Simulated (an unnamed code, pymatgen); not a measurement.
# What cell gives these lines?

The list is the powder pattern of one crystalline phase, taken with Co Kα (mean) X-rays, λ = 1.79026 Å. It contains Cd, As and Cr.

Calculated pattern (pymatgen): kinematic powder X-ray diffraction, neutral independent atoms without anomalous dispersion, Lorentz-polarisation factor of an unpolarised beam without monochromator, no thermal factor. Listed are lines of intensity 0.5 or more between 10° and 90°.

2θ in degrees (relative intensity): 35.361 (36), 41.044 (100), 41.645 (81), 43.363 (1.8), 50.873 (70), 57.143 (15), 61.234 (25), 67.341 (47), 69.019 (1.5), 74.807 (22), 78.386 (16), 83.554 (21), 85.550 (6.8), 89.067 (12), 89.464 (18)

**Task.** Index the lines, give the cell and say what the absences tell of the space group.

The lines index on tetragonal axes, where 1/d² = (h² + k²)/a² + l²/c². Least squares over the listed lines gives 1/a² = 0.057560 and 1/c² = 0.010646 Å⁻².

```
2θ (°)  1/d² obs  hkl  1/d² calc
35.361   0.11512  110    0.11512
41.044   0.15338  103    0.15338
41.645   0.15770  112    0.15771
43.363   0.17035  004    0.17034
50.873   0.23024  200    0.23024
57.143   0.28546  114    0.28546
61.234   0.32372  105    0.32372
67.341   0.38362  213    0.38362
69.019   0.40058  204    0.40058
74.807   0.46048  220    0.46048
78.386   0.49839  116    0.49839
83.554   0.55396  215    0.55396
85.550   0.57560  310    0.57560
89.067   0.61386  303    0.61386
89.464   0.61818  312    0.61818
```

Cell: a = 4.1681 Å, c = 9.6916 Å; volume 168.4 Å³.

All indices obey h+k+l=2n, so the lattice is body-centred (I). The space group sets no further condition on zones or rows. Absences alone leave I4, I-4, I4/m, I422, I4mm, I-4m2, I-42m and I4/mmm; intensities must choose among them. The listed lines don't settle it: they also obey conditions that the true group lacks (for one, 00l: l=4n), since the lines that break them are weak, overlapped or out of range. Groups such as I4_1 and I4_122, each with conditions of its own, can't be excluded from this list.

The lines alone don't give the cell's content. In the model, 2 formula units of Cr2CdAs2 fill the cell, 16.8 Å³ a site, density 7.22 g/cm³.

Structure used (Cr₂CdAs₂, I4/mmm (no. 139)):

```
site  atom    x    y       z
  2a    Cd    0    0       0
  4e    As  1/2  1/2  0.1293
  4d    Cr  1/2    0     1/4
```

The structure is made up (other elements in a known structure type) and was relaxed with DFT (PBEsol) in that symmetry; it need not be stable.

Run times and hardware (Cr2CdAs2), all on 4 threads of Intel Xeon Platinum 8488C (Sapphire Rapids), shared host:

| program | run | level | atoms | k-mesh | cutoff | wall time |
| --- | --- | --- | --- | --- | --- | --- |
| pymatgen | X-ray powder pattern | – | – | – | – | 1.3 s |
| unnamed code | cell relaxation | PBEsol, spin-polarised | 5 | 10×10×10 | 420 eV | 2.1 min |

[Logs are printed without paths, hosts, clocks, repeated set-up lines and the standing remarks that a program may print on its own settings, such as how far it seeks lower states.]

[A formula made up here can match a known compound.]
